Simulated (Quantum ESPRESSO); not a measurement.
# Si (4H polytype, cell built by hand): band edges, effective masses and transport

Aim: where do the bands of Si (4H polytype, cell built by hand) have their extrema, how heavy are electrons and holes, and what Seebeck coefficient follows?

Method: DFT PBEsol, scalar-relativistic, plane waves, GBRV ultrasoft pseudopotentials, in Quantum ESPRESSO 7.5.

This is not the structure that Si takes at ambient pressure and room temperature (diamond type); it is a model or a phase of other conditions.

## Step 1: Set-up

Symmetry: P6_3/mmc, No. 194, hexagonal system. The conventional cell has a = 3.840 Å, b = 3.840 Å, c = 12.541 Å, α = 90.00°, β = 90.00°, γ = 120.00°. Si has 4 Si at 2.35 Å nearest. Nearest to Si lie 4 Si at 2.35 Å.

## Step 2: A first look on a coarse mesh

A cheap first run: it tells metal from semiconductor and sets the mesh and the occupations of what follows.

File probe.in:

```
 &control
    calculation='scf',
    prefix='x',
    outdir='./tmp',
    pseudo_dir='./pseudo',
    tprnfor=.true.,
    tstress=.true.,
    verbosity='high',
 /
 &system
    ibrav=0,
    nat=8,
    ntyp=1,
    ecutwfc=40.0,
    ecutrho=240.0,
    occupations='smearing',
    smearing='gaussian',
    degauss=0.01,
 /
 &electrons
    conv_thr=1.0d-07,
    mixing_beta=0.7,
    electron_maxstep=100,
 /
ATOMIC_SPECIES
 Si     28.0850  Si.upf
CELL_PARAMETERS angstrom
     3.840000000    0.000000000    0.000000000
    -1.920000000    3.325538000    0.000000000
     0.000000000    0.000000000   12.541387000
ATOMIC_POSITIONS crystal
 Si     0.666667000   0.333333000   0.656250000
 Si     0.000000000   0.000000000   0.906250000
 Si     0.333333000   0.666667000   0.156250000
 Si     0.000000000   0.000000000   0.406250000
 Si     0.666667000   0.333333000   0.843750000
 Si     0.000000000   0.000000000   0.093750000
 Si     0.333333000   0.666667000   0.343750000
 Si     0.000000000   0.000000000   0.593750000
K_POINTS automatic
 6 6 2 0 0 0
```

Launch:

```
$ OMP_NUM_THREADS=1 mpirun -n 4 pw.x -nk 4 -in probe.in > probe.out
```

The program printed:

```text
Program PWSCF v.7.5

     This program is part of the open-source Quantum ESPRESSO suite
     for quantum simulation of materials; please cite
         "P. Giannozzi et al., J. Phys.:Condens. Matter 21 395502 (2009);
         "P. Giannozzi et al., J. Phys.:Condens. Matter 29 465901 (2017);
         "P. Giannozzi et al., J. Chem. Phys. 152 154105 (2020);
     in publications or presentations arising from this work. More details at

     Message from routine setup:
     using ibrav=0 with symmetry is DISCOURAGED, use correct ibrav instead

     G-vector sticks info
     --------------------
     sticks:   dense  smooth     PW     G-vecs:    dense   smooth      PW
     Sum         859     583    163                67839    36977    5987

     Using Slab Decomposition

     bravais-lattice index     =            0
     lattice parameter (alat)  =       7.2565  a.u.
     unit-cell volume          =    1080.7750 (a.u.)^3
     number of atoms/cell      =            8
     number of atomic types    =            1
     number of electrons       =        32.00
     number of Kohn-Sham states=           20
     kinetic-energy cutoff     =      40.0000  Ry
     charge density cutoff     =     240.0000  Ry
     scf convergence threshold =      1.0E-07
     mixing beta               =       0.7000
     number of iterations used =            8  plain     mixing
     Exchange-correlation= SLA  PW   PSX  PSC
                           (   1   4  10   8   0   0   0)

     celldm(1)=   7.256548  celldm(2)=   0.000000  celldm(3)=   0.000000
     celldm(4)=   0.000000  celldm(5)=   0.000000  celldm(6)=   0.000000

     crystal axes: (cart. coord. in units of alat)
               a(1) = (   1.000000   0.000000   0.000000 )
               a(2) = (  -0.500000   0.866026   0.000000 )
               a(3) = (   0.000000   0.000000   3.265986 )

     reciprocal axes: (cart. coord. in units 2 pi/alat)
               b(1) = (  1.000000  0.577350 -0.000000 )
               b(2) = (  0.000000  1.154700  0.000000 )
               b(3) = (  0.000000 -0.000000  0.306186 )

     PseudoPot. # 1 for Si read from file:
     ./pseudo/Si.upf
     Pseudo is Ultrasoft + core correction, Zval =  4.0
     Using radial grid of  899 points,  6 beta functions with:
                l(1) =   0
                l(2) =   0
                l(3) =   1
                l(4) =   1
                l(5) =   2
                l(6) =   2
     Q(r) pseudized with  8 coefficients,  rinner =    0.900   0.900   0.900
                                                       0.900   0.900

     atomic species   valence    mass     pseudopotential
     Si                4.00    28.08500     Si( 1.00)

     24 Sym. Ops., with inversion, found (12 have fractional translation)

                                    s                        frac. trans.

      isym =  1     identity

 cryst.   s( 1) = (     1          0          0      )
                  (     0          1          0      )
                  (     0          0          1      )

 cart.    s( 1) = (  1.0000000  0.0000000  0.0000000 )
                  (  0.0000000  1.0000000  0.0000000 )
                  (  0.0000000  0.0000000  1.0000000 )

      isym =  2     180 deg rotation - cart. axis [0,0,1]

 cryst.   s( 2) = (    -1          0          0      )    f =(  0.0000000 )
                  (     0         -1          0      )       (  0.0000000 )
                  (     0          0          1      )       ( -0.5000000 )

 cart.    s( 2) = ( -1.0000000  0.0000000  0.0000000 )    f =(  0.0000000 )
                  (  0.0000000 -1.0000000  0.0000000 )       (  0.0000000 )
                  (  0.0000000  0.0000000  1.0000000 )       ( -1.6329931 )

      isym =  3     180 deg rotation - cart. axis [0,1,0]

 cryst.   s( 3) = (    -1          0          0      )    f =( -0.0000010 )
                  (     1          1          0      )       (  0.0000000 )
                  (     0          0         -1      )       ( -0.5000000 )

 cart.    s( 3) = ( -1.0000000  0.0000000  0.0000000 )    f =( -0.0000010 )
                  (  0.0000000  1.0000000  0.0000000 )       (  0.0000000 )
                  (  0.0000000  0.0000000 -1.0000000 )       ( -1.6329931 )

      isym =  4     180 deg rotation - cart. axis [1,0,0]

 cryst.   s( 4) = (     1          0          0      )
                  (    -1         -1          0      )
                  (     0          0         -1      )

 cart.    s( 4) = (  1.0000000  0.0000000  0.0000000 )
                  (  0.0000000 -1.0000000  0.0000000 )
                  (  0.0000000  0.0000000 -1.0000000 )

      isym =  5      60 deg rotation - cryst. axis [0,0,1]

 cryst.   s( 5) = (     1          1          0      )    f =( -0.0000010 )
                  (    -1          0          0      )       (  0.0000000 )
                  (     0          0          1      )       ( -0.5000000 )

 cart.    s( 5) = (  0.5000000 -0.8660253  0.0000000 )    f =( -0.0000010 )
                  (  0.8660255  0.5000000  0.0000000 )       (  0.0000000 )
                  (  0.0000000  0.0000000  1.0000000 )       ( -1.6329931 )

      isym =  6      60 deg rotation - cryst. axis [0,0,-1]

 cryst.   s( 6) = (     0         -1          0      )    f =( -0.0000000 )
                  (     1          1          0      )       (  0.0000010 )
                  (     0          0          1      )       ( -0.5000000 )

 cart.    s( 6) = (  0.5000000  0.8660253  0.0000000 )    f =( -0.0000005 )
                  ( -0.8660255  0.5000000  0.0000000 )       (  0.0000009 )
                  (  0.0000000  0.0000000  1.0000000 )       ( -1.6329931 )

      isym =  7     120 deg rotation - cryst. axis [0,0,1]

 cryst.   s( 7) = (     0          1          0      )
                  (    -1         -1          0      )
                  (     0          0          1      )

 cart.    s( 7) = ( -0.5000000 -0.8660253  0.0000000 )
                  (  0.8660255 -0.5000000  0.0000000 )
                  (  0.0000000  0.0000000  1.0000000 )

      isym =  8     120 deg rotation - cryst. axis [0,0,-1]

 cryst.   s( 8) = (    -1         -1          0      )
                  (     1          0          0      )
                  (     0          0          1      )

 cart.    s( 8) = ( -0.5000000  0.8660253  0.0000000 )
                  ( -0.8660255 -0.5000000  0.0000000 )
                  (  0.0000000  0.0000000  1.0000000 )

      isym =  9     180 deg rotation - cryst. axis [1,-1,0]

 cryst.   s( 9) = (     0         -1          0      )    f =(  0.0000000 )
[...]
6.9166   7.6116   7.6677   8.3069

     occupation numbers
[...]
0.0000   0.0000   0.0000   0.0000

          k = 0.0000 0.3849-0.1531 (  4596 PWs)   bands (ev):

[...]
7.0463   7.0463   8.1666   8.1666

     occupation numbers
[...]
0.0000   0.0000   0.0000   0.0000

          k = 0.0000-0.5774 0.0000 (  4592 PWs)   bands (ev):

[...]
6.6883   6.9199   7.3333   7.5938

     occupation numbers
[...]
0.0109   0.0000   0.0000   0.0000

          k = 0.0000-0.5774-0.1531 (  4624 PWs)   bands (ev):

[...]
6.8869   6.8869   8.1292   8.1293

     occupation numbers
[...]
0.0000   0.0000   0.0000   0.0000

          k = 0.1667 0.2887 0.0000 (  4607 PWs)   bands (ev):

[...]
occupation numbers
[...]
k = 0.1667 0.2887-0.1531 (  4614 PWs)   bands (ev):

[...]
occupation numbers
[...]
k = 0.1667 0.4811 0.0000 (  4622 PWs)   bands (ev):

[...]
7.4747   8.1603   8.6238   8.8198

     occupation numbers
[...]
0.0000   0.0000   0.0000   0.0000

          k = 0.1667 0.4811-0.1531 (  4618 PWs)   bands (ev):

[...]
8.0145   8.0145   8.7619   8.7620

     occupation numbers
[...]
0.0000   0.0000   0.0000   0.0000

          k = 0.3333 0.5774 0.0000 (  4581 PWs)   bands (ev):

    -2.7012  -2.5615  -2.5615  -2.3904  -1.0638  -0.6644  -0.6644  -0.1595
     1.3969   1.3969   2.5008   2.5008   2.7554   3.5679   3.5679   4.4465
     7.9525   8.3931   8.3931   8.7654

     occupation numbers
     1.0000   1.0000   1.0000   1.0000   1.0000   1.0000   1.0000   1.0000
     1.0000   1.0000   1.0000   1.0000   1.0000   1.0000   1.0000   1.0000
     0.0000   0.0000   0.0000   0.0000

          k = 0.3333 0.5774-0.1531 (  4608 PWs)   bands (ev):

    -2.5705  -2.5705  -2.5611  -2.5611  -0.6718  -0.6718  -0.6309  -0.6309
     1.5552   1.5552   2.1569   2.1569   3.5375   3.5376   3.8722   3.8722
     7.4576   7.4576   9.3667   9.3667

     occupation numbers
     1.0000   1.0000   1.0000   1.0000   1.0000   1.0000   1.0000   1.0000
     1.0000   1.0000   1.0000   1.0000   1.0000   1.0000   1.0000   1.0000
     0.0000   0.0000   0.0000   0.0000

     the Fermi energy is     6.4677 ev

!    total energy              =     -76.47440465 Ry
     estimated scf accuracy    <       0.00000006 Ry
     smearing contrib. (-TS)   =      -0.00003319 Ry
     internal energy E=F+TS    =     -76.47437146 Ry

     The total energy is F=E-TS. E is the sum of the following terms:
     one-electron contribution =      20.34907404 Ry
     hartree contribution      =       4.42728718 Ry
     xc contribution           =     -34.11131792 Ry
     ewald contribution        =     -67.13941477 Ry

     convergence has been achieved in   8 iterations

     Forces acting on atoms (cartesian axes, Ry/au):

     atom    1 type  1   force =     0.00000000    0.00000000   -0.00554425
     atom    2 type  1   force =    -0.00000000   -0.00000000    0.00198518
     atom    3 type  1   force =    -0.00000000   -0.00000000   -0.00554425
     atom    4 type  1   force =     0.00000000    0.00000000    0.00198518
     atom    5 type  1   force =     0.00000000    0.00000000    0.00554425
     atom    6 type  1   force =     0.00000000    0.00000000   -0.00198518
     atom    7 type  1   force =     0.00000000    0.00000000    0.00554425
     atom    8 type  1   force =    -0.00000000   -0.00000000   -0.00198518
     The non-local contrib.  to forces
     atom    1 type  1   force =     0.00000000   -0.00000000   -0.00149346
     atom    2 type  1   force =     0.00000000    0.00000000   -0.00422194
     atom    3 type  1   force =     0.00000000    0.00000000   -0.00149346
     atom    4 type  1   force =     0.00000000   -0.00000000   -0.00422194
     atom    5 type  1   force =     0.00000000   -0.00000000    0.00149346
     atom    6 type  1   force =     0.00000000    0.00000000    0.00422194
     atom    7 type  1   force =     0.00000000   -0.00000000    0.00149346
     atom    8 type  1   force =     0.00000000   -0.00000000    0.00422194
     The ionic contribution  to forces
[...]
The local contribution  to forces
[...]
The core correction contribution to forces
[...]
The Hubbard contrib.    to forces
[...]
The SCF correction term to forces
     atom    1 type  1   force =     0.00000000   -0.00000000   -0.00017276
     atom    2 type  1   force =     0.00000000   -0.00000000    0.00017235
     atom    3 type  1   force =    -0.00000000    0.00000000   -0.00017276
     atom    4 type  1   force =     0.00000000   -0.00000000    0.00017235
     atom    5 type  1   force =    -0.00000000    0.00000000    0.00017276
     atom    6 type  1   force =     0.00000000   -0.00000000   -0.00017235
     atom    7 type  1   force =    -0.00000000    0.00000000    0.00017276
     atom    8 type  1   force =     0.00000000   -0.00000000   -0.00017235

     Total force =     0.011778     Total SCF correction =     0.000488

     Computing stress (Cartesian axis) and pressure

          total   stress  (Ry/bohr**3)                   (kbar)     P=        0.01
  -0.00002046   0.00000000  -0.00000000           -3.01        0.00       -0.00
   0.00000000  -0.00002046  -0.00000000            0.00       -3.01       -0.00
  -0.00000000  -0.00000000   0.00004115           -0.00       -0.00        6.05

     kinetic stress (kbar)   2191.22      0.00      0.00
                                0.00   2191.22      0.00
                                0.00      0.00   2193.60

     local   stress (kbar)   -260.41      0.00      0.00
                                0.00   -260.41     -0.00
                                0.00     -0.00   -354.20

     nonloc. stress (kbar)   1941.52     -0.00      0.00
                               -0.00   1941.52      0.00
                                0.00      0.00   1936.62

     hartree stress (kbar)    189.88     -0.00      0.00
                               -0.00    189.88      0.00
                                0.00      0.00    222.83

     exc-cor stress (kbar)    994.02     -0.00      0.00
                               -0.00    994.02     -0.00
                                0.00     -0.00    994.14

     corecor stress (kbar)  -1989.19      0.00     -0.00
                                0.00  -1989.19      0.00
                               -0.00      0.00  -1988.65

     ewald   stress (kbar)  -3070.04     -0.01      0.00
                               -0.01  -3070.05     -0.00
                                0.00     -0.00  -2998.30

     hubbard stress (kbar)      0.00      0.00      0.00
                                0.00      0.00      0.00
                                0.00      0.00      0.00

     DFT-D   stress (kbar)      0.00      0.00      0.00
[...]
XDM     stress (kbar)      0.00      0.00      0.00
[...]
dft-nl  stress (kbar)      0.00      0.00      0.00
                                0.00      0.00      0.00
                                0.00      0.00      0.00

     TS-vdW  stress (kbar)      0.00      0.00      0.00
                                0.00      0.00      0.00
                                0.00      0.00      0.00

     MDB     stress (kbar)      0.00      0.00      0.00
                                0.00      0.00      0.00
                                0.00      0.00      0.00

     3D-RISM stress (kbar)      0.00      0.00      0.00
                                0.00      0.00      0.00
                                0.00      0.00      0.00

     Writing all to output data dir ./tmp/x.save/ :
     XML data file, charge density, pseudopotentials, collected wavefunctions

   JOB DONE.
```

The job ended after 12 s (4 MPI ranks of Arm Neoverse V1, shared host; peak memory 0.14 GiB; 47 s of CPU time).

Numbers from this step:

| Quantity | Value |
| --- | --- |
| free energy | -1040.4873 eV |
| energy per atom | -130.0609 eV |
| volume per atom | 20.02 Å³ |
| pressure | 0.001000 GPa |
| gap on the ground-state mesh | 0.4260 eV |

Force by atom:

```
atom  x (eV/Å)  y (eV/Å)  z (eV/Å)   size
 Si1     0.000     0.000    -0.143  0.143
 Si2     0.000     0.000     0.051  0.051
 Si3     0.000     0.000    -0.143  0.143
 Si4     0.000     0.000     0.051  0.051
 Si5     0.000     0.000     0.143  0.143
 Si6     0.000     0.000    -0.051  0.051
 Si7     0.000     0.000     0.143  0.143
 Si8     0.000     0.000    -0.051  0.051
```

The cell starts near rest (0.0 GPa), and the mesh shows a gap of 0.43 eV.

(Part 1 of 7 ends here.)

[Launcher and loader lines and one remark on files are left out of these logs.]

[Logs are printed without paths, hosts, clocks, repeated set-up lines and the standing remarks that a program may print on its own settings, such as how far it seeks lower states.]

[Hosts, paths, dates, database ids (printed as entryN), source tags and the programs' standing remarks are cut or masked in the printed files.]
